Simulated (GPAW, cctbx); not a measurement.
# Bonding in LiCu2SnF6 as X-rays see it

Question: by how much does bonding change the X-ray structure factors of LiCu2SnF6, how firmly does DFT give the change, and what does a routine refinement make of it?

The start was made by putting kin elements into a known structure type; the compound need not exist, or be stable, in this form. All numbers below are calculated.

### 1. Relax the structure

The density hangs on the geometry, so cell and atoms are relaxed first, with the symmetry held. The cutoff is set higher than for the density because stress converges slowly with plane waves.

Settings: GPAW 26.7.0, PBE, 900 eV, 3×3×3 k-points, Fermi–Dirac width 0.05 eV, BFGS to 0.03 eV/Å.

```text
cell
1.0
     0.000000000    3.932000000    3.932000000
     3.932000000    0.000000000    3.932000000
     3.932000000    3.932000000    0.000000000
Sn Cu F Li
1 2 6 1
Direct
0.000000000 0.000000000 0.000000000
0.750000000 0.750000000 0.750000000
0.250000000 0.250000000 0.250000000
0.766600000 0.766600000 0.233400000
0.233400000 0.233400000 0.766600000
0.766600000 0.233400000 0.766600000
0.233400000 0.766600000 0.766600000
0.233400000 0.766600000 0.233400000
0.766600000 0.233400000 0.233400000
0.500000000 0.500000000 0.500000000
```

```console
$ OMP_NUM_THREADS=1 mpirun -n 4 gpaw python run.py > gpaw.log
```

```text
BFGS:    0      -38.715308        4.880390
BFGS:    1      -40.271543        2.195847
BFGS:    2      -40.791610        0.603263
BFGS:    3      -40.860915        0.279894
...
BFGS:    8      -40.971668        0.218293
BFGS:    9      -40.992996        0.093108
BFGS:   10      -40.994513        0.010545
cell  5.6972 5.6972 5.6972  60.00 60.00 60.00
volume 130.760 A^3, largest force 0.010 eV/A, largest stress 0.10 GPa
```

After 10 steps the volume has changed by +7.5 % and the energy by -2.279 eV; the largest stress left is 0.10 GPa. It took 2.8 min on 4 cores of Arm Neoverse V1 (shared host), peak memory 1.5 GiB.

Relaxed structure: Fm-3m (no. 225), a = 8.0571 Å, b = 8.0571 Å, c = 8.0571 Å, α = 90.00°, β = 90.00°, γ = 90.00°.

| atom | mult. | x | y | z |
| --- | --- | --- | --- | --- |
| Sn1 | 4 | 0 | 0 | 0 |
| Cu1 | 8 | 1/4 | 1/4 | 3/4 |
| F1 | 24 | 0 | 0 | 0.7496 |
| Li1 | 4 | 1/2 | 0 | 0 |

### 2. The all-electron density

X-rays see the whole electron density, so the PAW density is rebuilt with its core regions. Subtracting spherical free atoms from the same code cancels the cores and leaves the deformation density Δρ, the part due to bonding.

Settings: PBE, 550 eV, 4×4×4 k-points, Fermi–Dirac width 0.05 eV; primitive cell of 10 atoms.

```console
$ OMP_NUM_THREADS=1 mpirun -n 4 gpaw python run.py > gpaw.log
```

```text
|iter:   1|       0s |  -45.050795 | -0.12 |       |
|iter:   2|       1s |  -43.611186 | -1.46 | -1.10 |
|iter:   3|       2s |  -40.881990 | -0.75 | -1.17 |
...
|iter:   9|       7s |  -40.280117c| -5.98 | -4.00c|
|iter:  10|       8s |  -40.280117c| -7.04 | -4.25c|
|iter:  11|       9s |  -40.280117c| -7.43c| -4.59c|
```

```text
grid (64, 64, 64)  electrons 165.000  moved by bonding 1.876 e
deformation density beyond 0.5 A of the nuclei: max 0.193, min -0.132 e/A^3
atom        x       y       z   Voronoi charge  moment
Sn1    0.0000  0.0000  0.0000      0.544       0.00
Cu2    0.7500  0.7500  0.7500      0.320       0.00
Cu3    0.2500  0.2500  0.2500      0.320       0.00
F 4    0.7496  0.7496  0.2504     -0.206       0.00
F 5    0.2504  0.2504  0.7496     -0.206       0.00
F 6    0.7496  0.2504  0.7496     -0.206       0.00
F 7    0.2504  0.7496  0.7496     -0.206       0.00
F 8    0.2504  0.7496  0.2504     -0.206       0.00
F 9    0.7496  0.2504  0.2504     -0.206       0.00
Li10   0.5000  0.5000  0.5000      0.049       0.00
mean inner potential of superposed free atoms 13.453 V
total magnetic moment 0.000 muB
```

Deformation density in a plane through the shortest contact of the F atom at the origin, in 0.01 e/Å³ (clipped at ±99); x from -1.6 to 3.6 Å, y from 2.4 down to -2.4 Å:

```text
 10   3   0  -1  -1  -1  -1   0   3  13   .   .  10   2  -1  -1
 11   5   1  -1  -1  -1  -1   0   4  11   .   .  12   3   0  -1
 13   3   0  -1  -1  -1  -1   0   2  10   .   2   8   2   0  -1
  4  -2  -2  -1   0   0   0  -1   0   2   4   4   2   0  -1   0
-10  -9  -4   3   4   4   2   0  -1  -1   0   0  -1  -1   0   3
  2 -10   2  13   6   .   9   3   0   0   .   0  -1   0   3  10
 20  -6   6  15   .   .   2   4   1   0   .   .   0   1   5  -4
  2 -10   2  13   5   .  10   3   0   0   .   0  -1   0   3  10
-10  -9  -4   2   4   4   2   0  -1  -1   0   0  -1  -1   1   3
  4  -2  -2  -1   0   0   0  -1   0   2   4   4   2   0  -1   0
 13   4   0  -1  -1  -1  -1   0   2  10   .   2   7   2   0  -1
 11   5   1  -1  -1  -1  -1   0   4  11   .   .  12   3   0  -1
 10   3   0  -1  -1  -1  -1  -1   3  13   .   .  11   2  -1  -1
```

Atoms in or within 0.15 Å of the plane: F (0.0, 0.0), F (2.0, 2.0), F (2.0, -2.0), Li (2.0, 0.0) Å. Dots mark points within about 0.45 Å of a nucleus; large values next to them are atomic features.

F gains most (-0.21 e) and Sn loses most (+0.54 e); F is the most electronegative element, but the order of the others doesn't follow electronegativity. Such charges fall far short of formal ones, since overlapping free atoms already put density on their neighbours. Along the shortest contact from the F atom at the map's origin, F–Li at 2.01 Å, Δρ is +0.03 e/Å³ at the midpoint and highest, +0.09, 0.63 Å from F (points within 0.5 Å of a nucleus left out): little sits at the middle, as in a polar contact, whose build-up shifts to the more electronegative atom. At the midpoints of other shortest contacts it is 0.00 (Sn–F, 2.02 Å), -0.01 (F–F, 2.84 Å) and -0.01 (Cu–F, 2.85 Å) e/Å³. Point values carry grid noise of about 0.01 e/Å³. The run needed 11 iterations, 19 s.

### 3. From the density to structure factors

The Fourier components of Δρ, added to those of the free atoms, give the static X-ray structure factors; the Mott–Bethe relation turns them into the Fourier components V of the potential that fast electrons feel.

```text
static structure factors of the conventional cell: F in electrons, V (Mott-Bethe) in volts
   h  k  l      d  |F| table  |F| free   |F| DFT   change   |V| free  |V| DFT  change %
   1  1  1  4.6518   174.553   174.635   173.171   -1.464     2.434    2.712     11.4
   0  2  0  4.0286    41.260    41.520    43.247    1.726     1.491    1.245    -16.5
   0  2  2  2.8486   312.703   312.101   309.620   -2.481     4.260    4.436      4.1
   1  3  1  2.4293   153.076   153.081   152.988   -0.093     1.815    1.820      0.3
   2  2  2  2.3259   174.110   171.837   176.050    4.213     3.042    2.842     -6.6
   0  4  0  2.0143   471.972   469.644   473.579    3.935     6.768    6.628     -2.1
   1  3  3  1.8484   139.594   139.549   139.648    0.100     1.477    1.474     -0.2
   0  4  2  1.8016    27.840    28.714    29.643    0.929     0.662    0.636     -4.0
   2  4  2  1.6446   262.246   261.246   261.464    0.218     2.625    2.620     -0.2
   3  3  3  1.5506   129.609   129.546   129.395   -0.151     1.265    1.268      0.3
   1  5  1  1.5506   128.126   128.070   128.904    0.834     1.237    1.219     -1.4
   0  4  4  1.4243   383.482   382.380   383.491    1.111     4.935    4.916     -0.4
   1  5  3  1.3619   120.352   120.310   120.647    0.337     1.092    1.086     -0.5
   2  4  4  1.3429    23.891    24.252    24.193   -0.060     0.438    0.439      0.2
```

The largest X-ray change is +4.21 e on 222, 2.5 % of |F|. For electrons V goes as (Z − F)/g², so a change of F counts against Z − F, which is small at low angle and wherever the atoms' terms cancel: |V| of 020 moves by -16.5 % (1.49 to 1.25 V) against +4.2 % in |F|. The tabulated Hartree–Fock atoms differ from the free DFT atoms by up to 2.33 e, so the choice of reference atom matters too.

### 4. Which functional?

The same geometry is run with other functionals, to see whether the bonding signal is larger than the spread between approximations. Free atoms are LDA for LDA and PBE otherwise; meta-GGAs and hybrids keep PBE cores. Any other changed setting is in the row's label.

```
   run  ΔF 222 (e)  ΔF 040 (e)  ΔF 022 (e)  q(F) (e)  moved (e)  time
   PBE      +4.213      +3.935      -2.481    -0.206      1.876  19 s
   LDA      +3.713      +3.432      -2.466    -0.201      1.745  19 s
r2SCAN      +4.865      +4.611      -2.555    -0.222      2.120  33 s
```

At the base's settings ΔF(222) spans +3.713 to +4.865 e, a spread of 27 % of the PBE value; over the three listed reflections the spread is at most 30 %, so the sign holds and the size hangs on the functional. Times are from shared hosts.

### 5. Refining ordinary atoms against data with bonding

Routine crystallography fits spherical atoms. To see the bias, intensities are simulated from tabulated atoms plus the DFT change ΔF, so that bonding alone can misfit (5984 reflections of the full sphere, merged to the counts below, to 0.45 Å, 1.5 % proportional noise plus counting noise, assumed isotropic U as listed, Δρ smeared by the mean U) and refined with cctbx over different ranges.

```
                    range  data      R1  GooF  U Sn1 (true 0.0043)  U Cu1 (true 0.0053)  U F1 (true 0.0075)  U Li1 (true 0.0091)  largest shift (Å)  Δρ max, min (e/Å³)
                 all data   191  0.0035  1.24               0.0043               0.0053              0.0075               0.0094             0.0004         0.20, -0.18
 low resolution, d > 0.84    40  0.0039  1.84               0.0043               0.0053              0.0075               0.0094             0.0008         0.10, -0.11
     high order, d < 0.75   138  0.0029  1.01               0.0043               0.0053              0.0074               0.0094             0.0002         0.13, -0.22
occupancies free, d > 0.7    64  0.0035  1.54               0.0044               0.0053              0.0082               0.0096             0.0007         0.13, -0.11
```

With all data GooF is 1.24, diluted by the many high-angle data; the misfit shows at low resolution; the top residual peak, near noise level, lies 0.04 Å from F and 1.97 Å from Li, on the atom. No U is off by more than 3 s.u. at low resolution. With Sn1 held at 1 and the scale free, the other occupancies refine to Cu1 1.000(0.002), F1 1.015(0.005) and Li1 0.999(0.032), within three s.u. of full.

### 6. Answer

Bonding moves 1.88 e in the primitive cell of LiCu2SnF6 and changes the structure factors of the conventional cell in the table above by at most 4.21 e (222, 2.5 %), and among reflections above 2 % of the strongest by up to 4.2 % (020). The shortest bond, F–Li, has Δρ = +0.03 e/Å³ at its midpoint, low for a shared bond; with the charge transfer this is a polar contact. At the base's settings ΔF(222) spans +3.713 to +4.865 e, a spread of 27 % of the PBE value; over the three listed reflections the spread is at most 30 %, so the sign holds and the size hangs on the functional. With all data GooF is 1.24, diluted by the many high-angle data. Limits: static density, frozen cores, no spin–orbit coupling; no Hubbard U on Cu.

[Outputs are excerpts: Python notices, other lines and further rows are left out; steps that failed or that the build refused (PBEsol, TPSS) are not shown.]

[Logs are printed without paths, hosts, clocks, repeated set-up lines and the standing remarks that a program may print on its own settings, such as how far it seeks lower states.]
